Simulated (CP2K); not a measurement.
# Near-edge X-ray absorption of silicon tetrachloride by TDDFT, part 2 of 2

Wanted: line positions and strengths at the Cl L₂,₃ and Si L₂,₃ edges of silicon tetrachloride.

CP2K 2026.2; core excitations of silicon tetrachloride by linear-response TDDFT with core-valence separation.

So far. Step 2 (Geometry): The optimisation converged. Bond lengths (Å): Cl1–Si2 2.034, Si2–Cl3 2.034, Si2–Cl4 2.034, Si2–Cl5 2.034. Step 4 (GW2X correction, Cl L₂,₃ edge): The lowest line over the strength cut lies at 202.97 eV, against 199.44 eV (PBEh(45%), aug-pc-1).

### Step 6. GW2X correction, Si L₂,₃ edge

Level of this step: core excitations by linear-response TDDFT with core-valence separation, all-electron GAPW, PBEh(45%), GW2X correction of the core level, spin-orbit coupling (CP2K).

Changed: GW2X switched on. The orbitals of the earlier run with this functional and basis are copied in, so most of the SCF is skipped.

run.inp reads:

```
&GLOBAL
  PROJECT mol
  RUN_TYPE ENERGY
  PRINT_LEVEL LOW
  PREFERRED_DIAG_LIBRARY SCALAPACK
&END GLOBAL
&FORCE_EVAL
  &DFT
    BASIS_SET_FILE_NAME EMSL_BASIS_SETS
    POTENTIAL_FILE_NAME POTENTIAL
    AUTO_BASIS RI_XAS MEDIUM
    CHARGE 0
    &MGRID
      CUTOFF 300
      REL_CUTOFF 50
      NGRIDS 5
    &END MGRID
    &QS
      METHOD GAPW
    &END QS
    &POISSON
      PERIODIC NONE
      PSOLVER WAVELET
    &END POISSON
    &SCF
      SCF_GUESS RESTART
      EPS_SCF 1.0E-07
      MAX_SCF 60
    &END SCF
    &RELATIVISTIC
      METHOD ZORA
      ZORA_TYPE MP
      TRANSFORMATION ATOM
    &END RELATIVISTIC
    &XC
      &XC_FUNCTIONAL
        &HYB_GGA_XC_PBEH
          _BETA 0.45
        &END HYB_GGA_XC_PBEH
      &END XC_FUNCTIONAL
      &HF
        FRACTION 0.45
        &MEMORY
          MAX_MEMORY 3000
        &END MEMORY
      &END HF
    &END XC
    &XAS_TDP
      &DONOR_STATES
        DEFINE_EXCITED BY_INDEX
        ATOM_LIST 2
        STATE_TYPES 2p
        N_SEARCH 25
        LOCALIZE
      &END DONOR_STATES
      TAMM_DANCOFF T
      N_EXCITED 16
      EXCITATIONS RCS_SINGLET
      EXCITATIONS RCS_TRIPLET
      SOC
      GRID Si 150 200
      &KERNEL
        RI_REGION 3
        &XC_FUNCTIONAL
          &HYB_GGA_XC_PBEH
            _BETA 0.45
          &END HYB_GGA_XC_PBEH
        &END XC_FUNCTIONAL
        &EXACT_EXCHANGE
          FRACTION 0.45
        &END EXACT_EXCHANGE
      &END KERNEL
      &GW2X
      &END GW2X
    &END XAS_TDP
    &LOCALIZE
    &END LOCALIZE
  &END DFT
  &SUBSYS
    &CELL
      ABC 12 12 12
      PERIODIC NONE
    &END CELL
    &TOPOLOGY
      &CENTER_COORDINATES
      &END CENTER_COORDINATES
    &END TOPOLOGY
    &COORD
      Cl   -1.192008   -1.215679   -1.112263
      Si    0.000084    0.000066    0.000109
      Cl   -0.794371    1.871564    0.045013
      Cl    0.130035   -0.727067    1.894863
      Cl    1.856260    0.071115   -0.827723
    &END COORD
    &KIND Cl
      BASIS_SET aug-pc-1
      POTENTIAL ALL
    &END KIND
    &KIND Si
      BASIS_SET aug-pc-1
      POTENTIAL ALL
    &END KIND
  &END SUBSYS
&END FORCE_EVAL
```

Command:

```
$ OMP_NUM_THREADS=2 cp2k.psmp -i run.inp -o run.out
```

Numbers of over 12 decimals in the logs are rounded to 6 here.

What it wrote:

```text
 [... SCF ...]
 Total energy:                                             -2138.874351
 [...]
  # Start of calculations for donor state of type 2p for atom   2 of kind Si
    The following localized MO(s) have been associated with the donor state(s)
    based on the overlap with the components of a minimal STO basis:
                                             Spin   MO index     overlap(sum)
                                                1         23          1.50093
[...]
First SOC XAS excitation energy (eV):                    105.074444
    Ionization potentials for XPS (GW2X + SOC):              111.204411
                                                             110.610074
                                                             110.610192
  !===========================================================================!
  !     End of TDDFPT driven X-rays absorption spectroscopy calculations      !
  !===========================================================================!
 ENERGY| Total FORCE_EVAL ( QS ) energy [hartree]          -2136.043048
```

Run time: 26 s. Hardware: 2 threads of Arm Neoverse V2, shared host; peak memory 1.4 GiB; 38 s of CPU time.

The closing ENERGY line (-2136.043 Ha) differs from the SCF total energy (-2138.874 Ha); it is printed after the GW2X step and isn't used here.

The lowest line over the strength cut lies at 105.31 eV, against 102.82 eV (PBEh(45%), aug-pc-1).

Core ionisation energies at this level: Si2 110.61/110.61/111.20 eV; the 2p½ level lies 0.59 eV above the 2p3/2 pair.

### Step 7. Another basis, Cl L₂,₃ edge

Changed: basis from aug-pc-1 to pc-1.

run.inp reads:

```
&GLOBAL
  PROJECT mol
  RUN_TYPE ENERGY
  PRINT_LEVEL LOW
  PREFERRED_DIAG_LIBRARY SCALAPACK
&END GLOBAL
&FORCE_EVAL
  &DFT
    BASIS_SET_FILE_NAME EMSL_BASIS_SETS
    POTENTIAL_FILE_NAME POTENTIAL
    AUTO_BASIS RI_XAS MEDIUM
    CHARGE 0
    &MGRID
      CUTOFF 300
      REL_CUTOFF 50
      NGRIDS 5
    &END MGRID
    &QS
      METHOD GAPW
    &END QS
    &POISSON
      PERIODIC NONE
      PSOLVER WAVELET
    &END POISSON
    &SCF
      SCF_GUESS ATOMIC
      EPS_SCF 1.0E-07
      MAX_SCF 60
    &END SCF
    &RELATIVISTIC
      METHOD ZORA
      ZORA_TYPE MP
      TRANSFORMATION ATOM
    &END RELATIVISTIC
    &XC
      &XC_FUNCTIONAL
        &HYB_GGA_XC_PBEH
          _BETA 0.45
        &END HYB_GGA_XC_PBEH
      &END XC_FUNCTIONAL
      &HF
        FRACTION 0.45
        &MEMORY
          MAX_MEMORY 3000
        &END MEMORY
      &END HF
    &END XC
    &XAS_TDP
      &DONOR_STATES
        DEFINE_EXCITED BY_INDEX
        ATOM_LIST 1
        STATE_TYPES 2p
        N_SEARCH 25
        LOCALIZE
      &END DONOR_STATES
      TAMM_DANCOFF T
      N_EXCITED 16
      EXCITATIONS RCS_SINGLET
      EXCITATIONS RCS_TRIPLET
      SOC
      GRID Cl 150 200
      &KERNEL
        RI_REGION 3
        &XC_FUNCTIONAL
          &HYB_GGA_XC_PBEH
            _BETA 0.45
          &END HYB_GGA_XC_PBEH
        &END XC_FUNCTIONAL
        &EXACT_EXCHANGE
          FRACTION 0.45
        &END EXACT_EXCHANGE
      &END KERNEL
    &END XAS_TDP
    &LOCALIZE
    &END LOCALIZE
  &END DFT
  &SUBSYS
    &CELL
      ABC 12 12 12
      PERIODIC NONE
    &END CELL
    &TOPOLOGY
      &CENTER_COORDINATES
      &END CENTER_COORDINATES
    &END TOPOLOGY
    &COORD
      Cl   -1.192008   -1.215679   -1.112263
      Si    0.000084    0.000066    0.000109
      Cl   -0.794371    1.871564    0.045013
      Cl    0.130035   -0.727067    1.894863
      Cl    1.856260    0.071115   -0.827723
    &END COORD
    &KIND Cl
      BASIS_SET pc-1
      POTENTIAL ALL
    &END KIND
    &KIND Si
      BASIS_SET pc-1
      POTENTIAL ALL
    &END KIND
  &END SUBSYS
&END FORCE_EVAL
```

What it wrote:

```text
 [... SCF ...]
 Total energy:                                             -2138.855555
 [...]
  # Start of calculations for donor state of type 2p for atom   1 of kind Cl
    The following localized MO(s) have been associated with the donor state(s)
    based on the overlap with the components of a minimal STO basis:
                                             Spin   MO index     overlap(sum)
                                                1         13          1.72487
[...]
1        21      1.000
    Calculations done:
    First singlet XAS excitation energy (eV):                200.082322
    First triplet XAS excitation energy (eV):                199.856936
    First SOC XAS excitation energy (eV):                    199.337812
  !===========================================================================!
  !     End of TDDFPT driven X-rays absorption spectroscopy calculations      !
  !===========================================================================!
 ENERGY| Total FORCE_EVAL ( QS ) energy [hartree]          -2138.855555
```

It took 31 s on 2 threads; peak memory 1.1 GiB.

The lowest line over the strength cut lies at 199.48 eV, against 199.44 eV (PBEh(45%), aug-pc-1).

```tsv
atom	energy (eV)	states	strength, one atom
Cl1 (bonded to Si), 4 alike	199.48	2	0.0057
	200.99	2	0.0037
	201.25	1	0.0005
	202.18	2	0.0011
```

### Step 8. Another basis, Si L₂,₃ edge

Changed: basis from aug-pc-1 to pc-1. The orbitals of the earlier run with this functional and basis are copied in, so most of the SCF is skipped.

run.inp reads:

```
&GLOBAL
  PROJECT mol
  RUN_TYPE ENERGY
  PRINT_LEVEL LOW
  PREFERRED_DIAG_LIBRARY SCALAPACK
&END GLOBAL
&FORCE_EVAL
  &DFT
    BASIS_SET_FILE_NAME EMSL_BASIS_SETS
    POTENTIAL_FILE_NAME POTENTIAL
    AUTO_BASIS RI_XAS MEDIUM
    CHARGE 0
    &MGRID
      CUTOFF 300
      REL_CUTOFF 50
      NGRIDS 5
    &END MGRID
    &QS
      METHOD GAPW
    &END QS
    &POISSON
      PERIODIC NONE
      PSOLVER WAVELET
    &END POISSON
    &SCF
      SCF_GUESS RESTART
      EPS_SCF 1.0E-07
      MAX_SCF 60
    &END SCF
    &RELATIVISTIC
      METHOD ZORA
      ZORA_TYPE MP
      TRANSFORMATION ATOM
    &END RELATIVISTIC
    &XC
      &XC_FUNCTIONAL
        &HYB_GGA_XC_PBEH
          _BETA 0.45
        &END HYB_GGA_XC_PBEH
      &END XC_FUNCTIONAL
      &HF
        FRACTION 0.45
        &MEMORY
          MAX_MEMORY 3000
        &END MEMORY
      &END HF
    &END XC
    &XAS_TDP
      &DONOR_STATES
        DEFINE_EXCITED BY_INDEX
        ATOM_LIST 2
        STATE_TYPES 2p
        N_SEARCH 25
        LOCALIZE
      &END DONOR_STATES
      TAMM_DANCOFF T
      N_EXCITED 16
      EXCITATIONS RCS_SINGLET
      EXCITATIONS RCS_TRIPLET
      SOC
      GRID Si 150 200
      &KERNEL
        RI_REGION 3
        &XC_FUNCTIONAL
          &HYB_GGA_XC_PBEH
            _BETA 0.45
          &END HYB_GGA_XC_PBEH
        &END XC_FUNCTIONAL
        &EXACT_EXCHANGE
          FRACTION 0.45
        &END EXACT_EXCHANGE
      &END KERNEL
    &END XAS_TDP
    &LOCALIZE
    &END LOCALIZE
  &END DFT
  &SUBSYS
    &CELL
      ABC 12 12 12
      PERIODIC NONE
    &END CELL
    &TOPOLOGY
      &CENTER_COORDINATES
      &END CENTER_COORDINATES
    &END TOPOLOGY
    &COORD
      Cl   -1.192008   -1.215679   -1.112263
      Si    0.000084    0.000066    0.000109
      Cl   -0.794371    1.871564    0.045013
      Cl    0.130035   -0.727067    1.894863
      Cl    1.856260    0.071115   -0.827723
    &END COORD
    &KIND Cl
      BASIS_SET pc-1
      POTENTIAL ALL
    &END KIND
    &KIND Si
      BASIS_SET pc-1
      POTENTIAL ALL
    &END KIND
  &END SUBSYS
&END FORCE_EVAL
```

What it wrote:

```text
 [... SCF ...]
 Total energy:                                             -2138.855555
 [...]
  # Start of calculations for donor state of type 2p for atom   2 of kind Si
    The following localized MO(s) have been associated with the donor state(s)
    based on the overlap with the components of a minimal STO basis:
                                             Spin   MO index     overlap(sum)
                                                1         23          1.50489
[...]
1        25      1.000
    Calculations done:
    First singlet XAS excitation energy (eV):                103.295645
    First triplet XAS excitation energy (eV):                102.749753
    First SOC XAS excitation energy (eV):                    102.552660
  !===========================================================================!
  !     End of TDDFPT driven X-rays absorption spectroscopy calculations      !
  !===========================================================================!
 ENERGY| Total FORCE_EVAL ( QS ) energy [hartree]          -2138.855555
```

Wall time 16 s (2 threads); peak memory 1.1 GiB; 22 s of CPU time.

The lowest line over the strength cut lies at 102.79 eV, against 102.82 eV (PBEh(45%), aug-pc-1).

```tsv
atom	energy (eV)	states	strength, one atom
Si2 (bonded to 4 Cl)	102.79	3	0.0191
	103.45	3	0.0628
	104.25	3	0.0028
	104.50	5	0.0073
```

### Step 9. A changed run, Cl L₂,₃ edge

In this try the input is made faulty on purpose, to show what that does.

run.inp reads:

```
&GLOBAL
  PROJECT mol
  RUN_TYPE ENERGY
  PRINT_LEVEL LOW
  PREFERRED_DIAG_LIBRARY SCALAPACK
&END GLOBAL
&FORCE_EVAL
  &DFT
    BASIS_SET_FILE_NAME EMSL_BASIS_SETS
    POTENTIAL_FILE_NAME POTENTIAL
    AUTO_BASIS RI_XAS MEDIUM
    CHARGE 0
    &MGRID
      CUTOFF 300
      REL_CUTOFF 50
      NGRIDS 5
    &END MGRID
    &QS
      METHOD GAPW
    &END QS
    &POISSON
      PERIODIC NONE
      PSOLVER WAVELET
    &END POISSON
    &SCF
      SCF_GUESS ATOMIC
      EPS_SCF 1.0E-07
      MAX_SCF 60
    &END SCF
    &RELATIVISTIC
      METHOD ZORA
      ZORA_TYPE MP
      TRANSFORMATION ATOM
    &END RELATIVISTIC
    &XC
      &XC_FUNCTIONAL
        &HYB_GGA_XC_PBEH
          _BETA 0.45
        &END HYB_GGA_XC_PBEH
      &END XC_FUNCTIONAL
      &HF
        FRACTION 0.45
        &MEMORY
          MAX_MEMORY 3000
        &END MEMORY
      &END HF
    &END XC
    &XAS_TDP
      &DONOR_STATES
        DEFINE_EXCITED BY_INDEX
        ATOM_LIST 1
        STATE_TYPES 2p
        N_SEARCH 25
        LOCALIZE
      &END DONOR_STATES
      TAMM_DANCOFF T
      N_EXCITED 16
      EXCITATIONS RCS_SINGLET
      EXCITATIONS RCS_TRIPLET
      SOC
      GRID Cl 150 200
      &KERNEL
        RI_REGION 3
        &XC_FUNCTIONAL
          &HYB_GGA_XC_PBEH
            _BETA 0.45
          &END HYB_GGA_XC_PBEH
        &END XC_FUNCTIONAL
        &EXACT_EXCHANGE
          FRACTION 0.45
        &END EXACT_EXCHANGE
      &END KERNEL
    &END XAS_TDP
    &LOCALIZE
    &END LOCALIZE
  &END DFT
  &SUBSYS
    &CELL
      ABC 6 6 6
      PERIODIC NONE
    &END CELL
    &TOPOLOGY
      &CENTER_COORDINATES
      &END CENTER_COORDINATES
    &END TOPOLOGY
    &COORD
      Cl   -1.192008   -1.215679   -1.112263
      Si    0.000084    0.000066    0.000109
      Cl   -0.794371    1.871564    0.045013
      Cl    0.130035   -0.727067    1.894863
      Cl    1.856260    0.071115   -0.827723
    &END COORD
    &KIND Cl
      BASIS_SET aug-pc-1
      POTENTIAL ALL
    &END KIND
    &KIND Si
      BASIS_SET aug-pc-1
      POTENTIAL ALL
    &END KIND
  &END SUBSYS
&END FORCE_EVAL
```

What it wrote:

```text
[banner, memory and clock lines left out]
 [... set-up lines ...]
 [... banner ...]
 TOTAL NUMBERS AND MAXIMUM NUMBERS
  Total number of            - Atomic kinds:                                   2
                             - Atoms:                                          5
                             - Shell sets:                                    40
                             - Shells:                                        55
                             - Primitive Cartesian functions:                115
                             - Cartesian basis functions:                    145
                             - Spherical basis functions:                    135
  Maximum angular momentum of the orbital basis functions:                     2
 SCF PARAMETERS         Density guess:                                    ATOMIC
                        max_scf:                                              60
                        max_scf_history:                                       0
                        max_diis:                                              4
                        eps_scf:                                        1.00E-07
                        eps_scf_history:                                0.00E+00
                        eps_diis:                                       1.00E-01
                        eps_eigval:                                     1.00E-05
                        level_shift [a.u.]:                             0.000000
                        Mixing method:                           DIRECT_P_MIXING
                        No outer SCF
 Extrapolation method: initial_guess
 Number of electrons:                                                         82
 Number of occupied orbitals:                                                 41
 Number of molecular orbitals:                                                41
 Number of orbital functions:                                                135
 Number of independent orbital functions:                                    135
 SCF WAVEFUNCTION OPTIMIZATION
  Step     Update method      Time    Convergence         Total energy    Change
 *** WARNING in pw/ps_wavelet_methods.F:234 :: Density non-zero on the ***
 *** edges of the unit cell: wrong results in WAVELET solver           ***
     1 P_Mix/Diag. 0.40E+00    7.7    30.16938489     -2139.6297210598 -2.14E+03
 *** WARNING in pw/ps_wavelet_methods.F:234 :: Density non-zero on the ***
 *** edges of the unit cell: wrong results in WAVELET solver           ***
     2 P_Mix/Diag. 0.40E+00    0.4    19.63177784     -2139.3312886264  2.98E-01
 *** WARNING in pw/ps_wavelet_methods.F:234 :: Density non-zero on the ***
 *** edges of the unit cell: wrong results in WAVELET solver           ***
     3 P_Mix/Diag. 0.40E+00    0.4    11.56472300     -2139.2115323628  1.20E-01
 *** WARNING in pw/ps_wavelet_methods.F:234 :: Density non-zero on the ***
 *** edges of the unit cell: wrong results in WAVELET solver           ***
     4 P_Mix/Diag. 0.40E+00    0.4     8.22500672     -2139.1266921963  8.48E-02
[...]
*** WARNING in pw/ps_wavelet_methods.F:234 :: Density non-zero on the ***
 *** edges of the unit cell: wrong results in WAVELET solver           ***
    59 P_Mix/Diag. 0.40E+00    0.4     8.62546696     -2138.6542015767  7.31E-02
 *** WARNING in pw/ps_wavelet_methods.F:234 :: Density non-zero on the ***
 *** edges of the unit cell: wrong results in WAVELET solver           ***
    60 P_Mix/Diag. 0.40E+00    0.4     8.62877792     -2138.7273171718 -7.31E-02
  Leaving inner SCF loop after reaching    60 steps.
  Electronic density on regular grids:        -46.1532582757       35.8467417243
  Core density on regular grids:               82.0000000000        0.0000000000
  Hard and soft densities (Lebedev):         -112.9747555181      -77.1280161373
  Total Rho_soft + Rho1_hard - Rho1_soft      -81.9999976566
  Total charge density (r-space):               0.0000023434
  Total Rho_soft + Rho0_soft (g-space):        -0.0000001094
  Overlap energy of the core charge distribution:               4.1057e-08
  Self energy of the core charge distribution:               -921.030113
  Core Hamiltonian energy:                                  -1236.130848
  Hartree energy:                                             157.915467
  Exchange-correlation energy:                                -14.725790
  Hartree-Fock Exchange energy:                               -57.648197
  GAPW| Exc from hard and soft atomic rho1:                   -59.499645
  GAPW| local Eh = 1 center integrals:                         -7.608192
  Total energy:                                             -2138.727317
 *******************************************************************************
 *   ___                                                                       *
 *  /   \                                                                      *
 * [ABORT]                                                                     *
 *  \___/     SCF run NOT converged. To continue the calculation regardless,   *
 *    |             please set the keyword IGNORE_CONVERGENCE_FAILURE.         *
 *  O/|                                                                        *
 * /| |                                                                        *
 * / \                                                            qs_scf.F:702 *
 *******************************************************************************
```

It took 31 s on 2 threads; peak memory 0.61 GiB.

No converged result was reached; the numbers in the log don't describe the system.

The fault put into the input: the box is far too small for the diffuse states.

### Step 10. The Cl L₂,₃ edge level by level

```tsv
level	exact exchange (%)	Cl1 (eV)
PBEh(45%)	45	199.4
PBEh(45%) + GW2X	45	203.0
```

First maxima of the broadened partial spectra.

### Step 11. The Si L₂,₃ edge level by level

```tsv
level	exact exchange (%)	Si2 (eV)
PBEh(45%)	45	103.5
PBEh(45%) + GW2X	45	106.0
```

First maxima of the broadened partial spectra.

### Step 12. Summary of results

```
Cl L₂,₃ edge, leading lines, PBEh(45%) + GW2X : Cl1 202.97 eV
Si L₂,₃ edge, leading lines, PBEh(45%) + GW2X : Si2 105.97 eV
```

Not shown: BHandHLYP at the Cl L₂,₃ edge, which gave a spurious low root or one that runs against the share of exact exchange. Lines are vertical, at one geometry, with no vibrational structure. GW2X ionisation energies and lines can be off by 1 to 2 eV either way, and a good line position may hide errors that cancel. Rydberg lines, and the discretised continuum above threshold, depend on the basis and the box.

[Banner, clock and machine lines of the logs are left out without a mark of their own.]

[Logs are printed without paths, hosts, clocks, repeated set-up lines and the standing remarks that a program may print on its own settings, such as how far it seeks lower states.]

[Hosts, paths, dates, database ids (printed as entryN), source tags and the programs' standing remarks are cut or masked in the printed files.]
